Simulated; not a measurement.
# Simulated STM of Au(110) with every third atom of each close-packed row removed

Wanted: filled- and empty-state images of Au(110) with every third atom of each close-packed row removed.

Method: plane-wave DFT, PBE, built-in PAW, in the first sound run; inputs show where later runs differ.

**1. Starting point**

The cell holds 14 atoms: 14 Au. Its edges and angles: a = 4.080 Å, b = 8.655 Å, c = 22.770 Å, α = 90.0°, β = 90.0°, γ = 90.0°. Vacuum lies along c.

**2. Relaxing the slab**

The structure is relaxed first, because levels and dipoles at a surface follow the positions of the outer atoms.

Input file input.yaml:

```yaml
crystal:
  lattice:
    - [4.08, 0.0, 0.0]
    - [0.0, 8.6549870017, 0.0]
    - [0.0, 0.0, 22.7699913345]
  atoms:
    - { symbol: Au, position: [0.0, 0.0, 0.3732983415] }
    - { symbol: Au, position: [0.0, 0.33333333, 0.3732983415] }
    - { symbol: Au, position: [0.0, 0.66666667, 0.3732983415] }
    - { symbol: Au, position: [0.5, 0.16666667, 0.4366491707] }
    - { symbol: Au, position: [0.5, 0.5, 0.4366491707] }
    - { symbol: Au, position: [0.5, 0.83333333, 0.4366491707] }
    - { symbol: Au, position: [0.0, 0.0, 0.5] }
    - { symbol: Au, position: [0.0, 0.33333333, 0.5] }
    - { symbol: Au, position: [0.0, 0.66666667, 0.5] }
    - { symbol: Au, position: [0.5, 0.16666667, 0.5633508293] }
    - { symbol: Au, position: [0.5, 0.5, 0.5633508293] }
    - { symbol: Au, position: [0.5, 0.83333333, 0.5633508293] }
    - { symbol: Au, position: [0.0, 0.0, 0.6267016585] }
    - { symbol: Au, position: [0.0, 0.33333333, 0.6267016585] }
kpoints:
  mp_grid: { grid: [7, 4, 1] }
hamiltonian:
  xc: pbe
scf:
  occupations: { method: fermi_dirac, width: 0.1 }
  convergence: { dr2_threshold: 1.0e-08 }
efield:
  axis: 3
  dipole_correction: true
  ramp_position: 0.97
  ramp_width: 0.06
relax:
  f_tol: 0.015
  max_steps: 90
  constraints: [{ sites: [0, 1, 2, 3, 4, 5] }]
output:
  write_potential: true
  write_density: true
  volumetric_format: npy
```

On the command line:

```bash
> dft run input.yaml --threads 4 --pin off --max-ram 6144MiB --backend cpu --events-out ev --progress --plain --runs-dir out
```

Numbers of over 12 decimals in the logs are rounded to 6 here.

Output:

```text
Engine: dft, aarch64-unknown-linux-gnu
Pseudopotentials: kind: paw
Pseudopotential: Au, paw, valence charge 19, recommended cutoff 420 eV (normal), Au.paw
Functional definition: PBE
  parameter kappa = 0.804
  parameter beta = 0.066725
  exchange = pbe_x(kappa = kappa, mu = beta*pi^2/3)
  correlation = pbe_c(beta = beta)
Crystal: 14 atoms, lattice volume = 804.062 Å³
Basis set: ecut = 420 eV, 15665 PW (Γ), exchange–correlation on 60×120×320 points (8 copies of the dense FFT grid, shifted against one another)
Bands: 160, of which v1, the nominal top of the filled ones, is band 133 counted from 1 (132 counted from 0)
Symmetry: 4 space group operations
Space group: Pmm2 (ITA 25), of the structure as read, at distance tolerance 9.3e-5 Å
k-points: 12 of 28
Non-local potential: Au, projectors of the file, l = 0: 3, l = 1: 2, l = 2: 2, l = 3: 1
PAW form: soft (Blöchl's): semilocal exchange-correlation on the pseudo side does not see the compensation charge
PAW one-centre angular grid: Au, 590 points (default); XC on 64 Gauss nodes
Initial density: superposition of atomic densities (neutral atoms: chi_scale 0, normalization atom), corrected by the library's trained network
Initial wavefunctions: pseudopotential atomic-orbital guess
Functional: x = pbe(κ = 0.804, μ = 0.219515), c = pbe(β = 0.066725)
SCF iter   1: F=—  HF=-184086.153209 eV  |F-HF|=—  |Δ(HF+E_count)|=         —  Δρ=2.02e-3  dr2=2.36e-1  ethr=1.77e-3  p=0.009 e·Å  D=1.92e-3 V/Å  ΔV_dip=-0.04 eV  dr2_dipole=8.54e-3  V_vac-E_F(+/−)=4.66/4.70 eV  ⟨swp⟩=6.9  Hψ=7749  notcnv=0  defer=112
efield: sawtooth ramp at fractional position 0.9700 (set: `efield.ramp_position`, or a place that a band, a saddle search or an elastic batch's reference lends), width 0.0600; the density the first Hamiltonian is built on has a dipole p = 0.009 e·Å; the dipole correction subtracts the counter field D = 1.92e-3 V/Å, which shifts the + side's vacuum level by -0.04 eV against the − side's; the planar-averaged density in the ramp window peaks in size at 1.1e-5 e/Å³
preconditioner: auto → LDOS  [metal: Δε(μ)=0.139 eV  Ē_g=8.308 eV  σ=0.100 eV  W_gap=0.33  n_scr=172 (ndim 8)  ℏωp=16.3 eV  f_vac=0.631  D(μ)=4.00/eV (n_scr^D=16)  β→1.0]
SCF iter   2: F=—  HF=-184086.201954 eV  |F-HF|=—  |Δ(HF+E_count)|=   4.87e-2  Δρ=2.08e-3  dr2=1.47e-1  ethr=8.87e-5  p=0.013 e·Å  D=2.95e-3 V/Å  ΔV_dip=-0.07 eV  dr2_dipole=4.25e-4  V_vac-E_F(+/−)=5.03/5.10 eV  ⟨swp⟩=3.2  Hψ=4835  notcnv=0  defer=172
SCF iter   3: F=—  HF=-184086.176469 eV  |F-HF|=—  |Δ(HF+E_count)|=   2.55e-2  Δρ=3.83e-4  dr2=1.90e-3  ethr=5.54e-5  p=0.013 e·Å  D=2.88e-3 V/Å  ΔV_dip=-0.07 eV  dr2_dipole=1.83e-7  V_vac-E_F(+/−)=4.94/5.01 eV  ⟨swp⟩=2.2  Hψ=2660  notcnv=0  defer=172
SCF iter   4: F=—  HF=-184086.176418 eV  |F-HF|=—  |Δ(HF+E_count)|=   5.07e-5  Δρ=1.35e-4  dr2=1.77e-4  ethr=7.14e-7  p=0.013 e·Å  D=2.87e-3 V/Å  ΔV_dip=-0.07 eV  dr2_dipole=3.22e-6  V_vac-E_F(+/−)=4.95/5.01 eV  ⟨swp⟩=2.0  Hψ=2686  notcnv=0  defer=172
SCF iter   5: F=—  HF=-184086.176417 eV  |F-HF|=—  |Δ(HF+E_count)|=   7.26e-7  Δρ=3.95e-5  dr2=1.86e-5  ethr=6.65e-8  p=0.013 e·Å  D=2.89e-3 V/Å  ΔV_dip=-0.07 eV  dr2_dipole=1.69e-7  V_vac-E_F(+/−)=4.95/5.02 eV  ⟨swp⟩=2.1  Hψ=2693  notcnv=0  defer=172
SCF iter   6: F=—  HF=-184086.176578 eV  |F-HF|=—  |Δ(HF+E_count)|=   1.60e-4  Δρ=1.21e-5  dr2=1.38e-6  ethr=6.99e-9  p=0.013 e·Å  D=2.87e-3 V/Å  ΔV_dip=-0.07 eV  dr2_dipole=2.05e-8  V_vac-E_F(+/−)=4.95/5.02 eV  ⟨swp⟩=3.7  Hψ=4198  notcnv=0  defer=172
SCF iter   7: F=—  HF=-184086.176579 eV  |F-HF|=—  |Δ(HF+E_count)|=   8.43e-7  Δρ=4.48e-6  dr2=1.72e-7  ethr=5.21e-10  p=0.013 e·Å  D=2.87e-3 V/Å  ΔV_dip=-0.07 eV  dr2_dipole=8.16e-9  V_vac-E_F(+/−)=4.95/5.02 eV  ⟨swp⟩=2.0  Hψ=2690  notcnv=0  defer=172
SCF iter   8: F=—  HF=-184086.176579 eV  |F-HF|=—  |Δ(HF+E_count)|=   2.39e-7  Δρ=1.19e-6  dr2=1.57e-8  ethr=6.47e-11  p=0.013 e·Å  D=2.86e-3 V/Å  ΔV_dip=-0.07 eV  dr2_dipole=7.37e-12  V_vac-E_F(+/−)=4.95/5.02 eV  ⟨swp⟩=2.0  Hψ=2680  notcnv=0  defer=172
SCF iter   9: F=-184086.176579 eV  HF=-184086.176579 eV  |F-HF|=1.32e-8  |Δ(HF+E_count)|=   3.17e-8  Δρ=4.48e-7  dr2=1.92e-9  ethr=3.76e-12  p=0.013 e·Å  D=2.86e-3 V/Å  ΔV_dip=-0.07 eV  dr2_dipole=3.68e-11  V_vac-E_F(+/−)=4.95/5.02 eV  ⟨swp⟩=9.9  Hψ=12529  notcnv=0
SCF 1 converged in 9 iterations: F = -184086.176579 eV  dr2 = 1.92e-9
  greatest PAW one-centre occupation: 1.000 electrons in one spin orbital (limit 2), on the Au atom at site 9 (counted from 0), in its partial waves of l = 0
relax step   1: F+E_penalty+E_count = -184086.17657888 eV  Δ(F+E_penalty+E_count) = +0.000e0 eV  max|allowed force component| = 7.947e-1 eV/Å  Δτ_max = 0.0000 Å  (9 SCF iters, accepted)
Initial density: handed on by an earlier stage of this run
Initial wavefunctions: those handed on with the density
iter 1 solved again at ethr=8.29e-5 eV; its pass at ethr=3.10e-3 eV (dr2=2.21e-1 eV) is discarded
SCF iter   1: F=—  HF=-184086.494282 eV  |F-HF|=—  |Δ(HF+E_count)|=         —  Δρ=4.91e-3  dr2=2.19e-1  ethr=8.29e-5  p=0.013 e·Å  D=2.86e-3 V/Å  ΔV_dip=-0.07 eV  dr2_dipole=2.04e-2  V_vac-E_F(+/−)=5.00/5.06 eV  ⟨swp⟩=1.6  Hψ=7697  notcnv=0  defer=155
efield: sawtooth ramp at fractional position 0.9700 (set: `efield.ramp_position`, or a place that a band, a saddle search or an elastic batch's reference lends), width 0.0600; the density the first Hamiltonian is built on has a dipole p = 0.013 e·Å; the dipole correction subtracts the counter field D = 2.86e-3 V/Å, which shifts the + side's vacuum level by -0.07 eV against the − side's; the planar-averaged density in the ramp window peaks in size at 1.2e-5 e/Å³
preconditioner: auto → LDOS  [metal: Δε(μ)=0.090 eV  Ē_g=8.320 eV  σ=0.100 eV  W_gap=0.22  n_scr=172 (ndim 8)  ℏωp=16.3 eV  f_vac=0.629  D(μ)=3.82/eV (n_scr^D=16)  β→1.0]
SCF iter   2: F=—  HF=-184086.505363 eV  |F-HF|=—  |Δ(HF+E_count)|=   1.11e-2  Δρ=3.18e-3  dr2=2.49e-1  ethr=8.22e-5  p=0.022 e·Å  D=5.00e-3 V/Å  ΔV_dip=-0.11 eV  dr2_dipole=2.50e-2  V_vac-E_F(+/−)=4.95/5.06 eV  ⟨swp⟩=2.0  Hψ=3328  notcnv=0  defer=155
SCF iter   3: F=—  HF=-184086.454161 eV  |F-HF|=—  |Δ(HF+E_count)|=   5.12e-2  Δρ=6.80e-4  dr2=4.62e-3  ethr=8.22e-5  p=0.015 e·Å  D=3.32e-3 V/Å  ΔV_dip=-0.08 eV  dr2_dipole=1.64e-4  V_vac-E_F(+/−)=4.99/5.07 eV  ⟨swp⟩=2.0  Hψ=3033  notcnv=0  defer=155
SCF iter   4: F=—  HF=-184086.453485 eV  |F-HF|=—  |Δ(HF+E_count)|=   6.77e-4  Δρ=2.55e-4  dr2=7.36e-4  ethr=1.74e-6  p=0.014 e·Å  D=3.12e-3 V/Å  ΔV_dip=-0.07 eV  dr2_dipole=4.94e-7  V_vac-E_F(+/−)=4.99/5.06 eV  ⟨swp⟩=2.4  Hψ=3099  notcnv=0  defer=155
[...]
SCF iter   8: F=-184086.466794 eV  HF=-184086.466794 eV  |F-HF|=4.86e-9  |Δ(HF+E_count)|=   6.18e-8  Δρ=6.35e-7  dr2=5.19e-9  ethr=3.76e-12  p=0.012 e·Å  D=2.62e-3 V/Å  ΔV_dip=-0.06 eV  dr2_dipole=4.06e-12  V_vac-E_F(+/−)=5.00/5.06 eV  ⟨swp⟩=10.2  Hψ=13288  notcnv=0
SCF 3 converged in 8 iterations: F = -184086.466794 eV  dr2 = 5.19e-9
relax step   3: F+E_penalty+E_count = -184086.46679403 eV  Δ(F+E_penalty+E_count) = -1.332e-2 eV  max|allowed force component| = 2.881e-2 eV/Å  Δτ_max = 0.0591 Å  (8 SCF iters, accepted)
SCF iter   1: F=—  HF=-184086.467237 eV  |F-HF|=—  |Δ(HF+E_count)|=         —  Δρ=2.65e-4  dr2=4.65e-4  ethr=1.60e-6  p=0.012 e·Å  D=2.62e-3 V/Å  ΔV_dip=-0.06 eV  dr2_dipole=7.54e-6  V_vac-E_F(+/−)=5.00/5.06 eV  ⟨swp⟩=3.6  Hψ=4688  notcnv=0  defer=168
efield: sawtooth ramp at fractional position 0.9700 (set: `efield.ramp_position`, or a place that a band, a saddle search or an elastic batch's reference lends), width 0.0600; the density the first Hamiltonian is built on has a dipole p = 0.012 e·Å; the dipole correction subtracts the counter field D = 2.62e-3 V/Å, which shifts the + side's vacuum level by -0.06 eV against the − side's; the planar-averaged density in the ramp window peaks in size at 5.6e-6 e/Å³
preconditioner: auto → LDOS  [metal: Δε(μ)=0.051 eV  Ē_g=8.298 eV  σ=0.100 eV  W_gap=0.13  n_scr=172 (ndim 8)  ℏωp=16.3 eV  f_vac=0.627  D(μ)=3.77/eV (n_scr^D=16)  β→1.0]
SCF iter   2: F=—  HF=-184086.467242 eV  |F-HF|=—  |Δ(HF+E_count)|=   5.08e-6  Δρ=1.73e-4  dr2=4.59e-4  ethr=1.75e-7  p=0.011 e·Å  D=2.48e-3 V/Å  ΔV_dip=-0.06 eV  dr2_dipole=1.20e-5  V_vac-E_F(+/−)=5.01/5.06 eV  ⟨swp⟩=2.3  Hψ=3689  notcnv=0  defer=169
SCF iter   3: F=—  HF=-184086.467116 eV  |F-HF|=—  |Δ(HF+E_count)|=   1.26e-4  Δρ=3.47e-5  dr2=1.11e-5  ethr=1.73e-7  p=0.011 e·Å  D=2.55e-3 V/Å  ΔV_dip=-0.06 eV  dr2_dipole=6.96e-8  V_vac-E_F(+/−)=5.00/5.06 eV  ⟨swp⟩=2.0  Hψ=2938  notcnv=0  defer=169
SCF iter   4: F=—  HF=-184086.467255 eV  |F-HF|=—  |Δ(HF+E_count)|=   1.39e-4  Δρ=1.22e-5  dr2=1.70e-6  ethr=4.17e-9  p=0.011 e·Å  D=2.53e-3 V/Å  ΔV_dip=-0.06 eV  dr2_dipole=2.56e-9  V_vac-E_F(+/−)=5.00/5.06 eV  ⟨swp⟩=3.0  Hψ=3622  notcnv=0  defer=169
SCF iter   5: F=—  HF=-184086.467254 eV  |F-HF|=—  |Δ(HF+E_count)|=   2.76e-7  Δρ=2.99e-6  dr2=8.49e-8  ethr=6.39e-10  p=0.011 e·Å  D=2.53e-3 V/Å  ΔV_dip=-0.06 eV  dr2_dipole=1.24e-10  V_vac-E_F(+/−)=5.00/5.06 eV  ⟨swp⟩=2.0  Hψ=2665  notcnv=0  defer=169
SCF iter   6: F=-184086.467255 eV  HF=-184086.467254 eV  |F-HF|=9.05e-9  |Δ(HF+E_count)|=   1.22e-8  Δρ=7.75e-7  dr2=7.48e-9  ethr=3.76e-12  p=0.011 e·Å  D=2.53e-3 V/Å  ΔV_dip=-0.06 eV  dr2_dipole=2.76e-14  V_vac-E_F(+/−)=5.00/5.06 eV  ⟨swp⟩=10.6  Hψ=13448  notcnv=0
SCF 4 converged in 6 iterations: F = -184086.467255 eV  dr2 = 7.48e-9
relax step   4: F+E_penalty+E_count = -184086.46725451 eV  Δ(F+E_penalty+E_count) = -4.605e-4 eV  max|allowed force component| = 8.683e-3 eV/Å  Δτ_max = 0.0118 Å  (6 SCF iters, accepted)
NSCF: frozen V_eff on 12 k-points
the search or the solves at the SCF's close may have found levels that the self-consistency loop had missed (the run counts none). By its estimate they hold under 1e-12 electrons; where the run keeps them, the occupations were computed again with them
the band table was solved once a step of the walk had ended and its energy, with any forces and stress, was formed, with the checks that follow a solve (9890 applications of the Hamiltonian). They found nothing against the state; the energy, forces and stress were not computed again (output.eigenvalues in the input reference)
WARN: The output density's exchange-correlation potential varies sharply where the density is thin. Do not read a vacuum level from v_tot or v_xc, or from such a field of the output density. On a cell that repeats whose density bears no net charge and no dipole along the vacuum's axis use v_es (v_loc + v_h of the components); under efield.dipole_correction with no amplitude use v_es + v_field, which holds any externa [...]
SCF converged after 6 iterations
Free energy (F): -184086.467255 eV
Harris-Foulkes:  -184086.467254 eV  (|F-HF|=9.05e-9)
Internal energy: -184086.339438 eV  (E = F + TS)
E sigma→0 (E₀):  -184086.403346 eV
Entropy (-TS):   -0.127817 eV (-9.130 meV/atom)
Fermi energy:    2.486419 eV
Dipole field:    D = 0.002526 V/Å  (p = 0.011225 e·Å, saw-weighted, corrected)
Work function:   Φ+ = 5.0041 eV   Φ− = 5.0616 eV
Levels:          The Fermi level and band energies are counted from a zero that moves with the ramp; work functions are not
--- Per-component energies (eV) ---
  E_band       = -7561.312219
  E_kinetic    = 8458.117868
  E_local      = -354977.072008  (includes V_loc(G=0)·N_el)
  E_nonlocal   = 1043.307078
  E_hartree    = 173409.931846
  E_xc         = -3180.057768
  E_vxc        = -3835.867209  (∫ρ·V_xc dr)
  E_paw        = -135898.021194  (= ΣΔE_a)
  E_vpaw       = -5069.775823  (= ΣTr[D̂ρ^β])
  E_aug_tail   = 0.020232  (compensation charges beyond the density's cutoff)
  E_efield     = 0.000014  (sawtooth field / dipole correction)
  E_vefield    = 0.084211  (∫n·V_field dr)
  E_ewald      = 127057.434494
  E_smearing   = -0.127817  (= −TS)
  E_closure    = -0.000000  (closes the sum)
  Σ components = -184086.467255   (vs F -184086.467255, Δ=0.00e0)
--- Forces (eV/Å), atoms counted from 1 ---
  atom   1  Au    -0.00000000     0.01335423     0.16331871
  atom   2  Au    -0.00000000    -0.01335423     0.16331871
  atom   3  Au    -0.00000000     0.00000000     0.38696582
  atom   4  Au     0.00000000     0.00000000    -0.28978972
  atom   5  Au     0.00000000     0.20208232    -0.21008503
  atom   6  Au     0.00000000    -0.20208232    -0.21008503
  atom   7  Au    -0.00000000    -0.00609822    -0.00372415
  atom   8  Au     0.00000000     0.00609822    -0.00372415
  atom   9  Au    -0.00000000    -0.00000000     0.00449448
  atom  10  Au     0.00000000    -0.00000000    -0.00868295
  atom  11  Au     0.00000000     0.00102156    -0.00069150
  atom  12  Au    -0.00000000    -0.00102156    -0.00069150
  atom  13  Au     0.00000000     0.00153509     0.00467821
  atom  14  Au    -0.00000000    -0.00153509     0.00467821
  max |Σ_I F_I| component: 1.99e-5 eV/Å
--- Band table (eV; the first three rows and the last of 12) ---
  k-point 0: bands = [... 129 lower, 0.9450, 1.0488, 1.2041, 1.3948, 2.7113, 2.7666, 3.5426, 5.3185, ... 23 higher]
  k-point 1: bands = [... 129 lower, 1.1449, 1.3208, 1.5064, 1.7665, 2.1829, 3.3966, 3.9484, 4.3710, ... 23 higher]
  k-point 2: bands = [... 129 lower, 1.1444, 1.5433, 1.6414, 2.7890, 2.8047, 3.3188, 3.6727, 3.7999, ... 23 higher]
  k-point 11: bands = [... 129 lower, 1.4489, 1.5670, 1.7572, 2.6311, 3.0304, 3.2432, 3.3409, 3.4164, ... 23 higher]
--- Relaxed structure (4 steps of the walk, 4 accepted, 0 SCFs on fresh bases) ---
  F+E_penalty+E_count = -184086.46725451 eV   max|allowed force component| = 8.683e-3 eV/Å
  atoms:
    - { symbol: Au, position: [0.0, 1.6666666697544893e-9, 0.373298] }
    - { symbol: Au, position: [0.0, 0.333333, 0.373298] }
    - { symbol: Au, position: [0.0, 0.666667, 0.373298] }
    - { symbol: Au, position: [0.5, 0.166667, 0.436649] }
    - { symbol: Au, position: [0.5, 0.500000, 0.436649] }
    - { symbol: Au, position: [0.5, 0.833333, 0.436649] }
    - { symbol: Au, position: [-6.649119006657669e-19, -0.00173868, 0.502807] }
    - { symbol: Au, position: [-1.0743943884914317e-18, 0.335072, 0.502807] }
    - { symbol: Au, position: [-3.2165189463192285e-18, 0.666667, 0.510383] }
    - { symbol: Au, position: [0.5, 0.166667, 0.571876] }
    - { symbol: Au, position: [0.5, 0.505364, 0.574634] }
    - { symbol: Au, position: [0.5, 0.827969, 0.574634] }
    - { symbol: Au, position: [-2.7027307356754e-19, -0.00110534, 0.627994] }
    - { symbol: Au, position: [-5.305965885885774e-19, 0.334439, 0.627994] }
```

Run time: 2.5 min. Hardware: 4 threads of Arm Neoverse V2, shared host; peak memory 2.9 GiB.

The steps of the relaxation:

| step | energy less that of the first step (eV) | largest force component (eV/Å) |
| --- | --- | --- |
| 1 | 0.0000 | 0.7947 |
| 2 | -0.2769 | 0.1521 |
| 3 | -0.2902 | 0.0288 |
| 4 | -0.2907 | 0.0087 |

The run keeps the 4 symmetry operations that it works with, so distortions that break them were not tested.

The atoms that moved most (Å):

| atom | dx | dy | dz | length |
| --- | --- | --- | --- | --- |
| Au11 | 0.000 | 0.046 | 0.257 | 0.261 |
| Au12 | 0.000 | -0.046 | 0.257 | 0.261 |
| Au9 | 0.000 | 0.000 | 0.236 | 0.236 |
| Au10 | 0.000 | 0.000 | 0.194 | 0.194 |
| Au8 | 0.000 | 0.015 | 0.064 | 0.066 |
| Au7 | 0.000 | -0.015 | 0.064 | 0.066 |
| Au14 | 0.000 | 0.010 | 0.029 | 0.031 |
| Au13 | 0.000 | -0.010 | 0.029 | 0.031 |

Numbers from this step:

| Property | Result |
| --- | --- |
| energy at zero smearing | -184086.4033 eV |
| work function, upper face | 5.004 eV |
| work function, lower face | 5.062 eV |
| dipole along the normal | 0.01122 e·Å |
| step between the vacuum levels | -0.05753 eV |

The relaxation took 4 steps and lowered the energy by 0.29 eV; the largest force on the free atoms ends at 0.0087 eV/Å.

The work function of the upper face is 5.00 eV.

(Part 1 of 3 ends here.)

[Logs are printed without paths, hosts, clocks, repeated set-up lines and the standing remarks that a program may print on its own settings, such as how far it seeks lower states.]

[Hosts, paths, dates, database ids (printed as entryN), source tags and the programs' standing remarks are cut or masked in the printed files.]
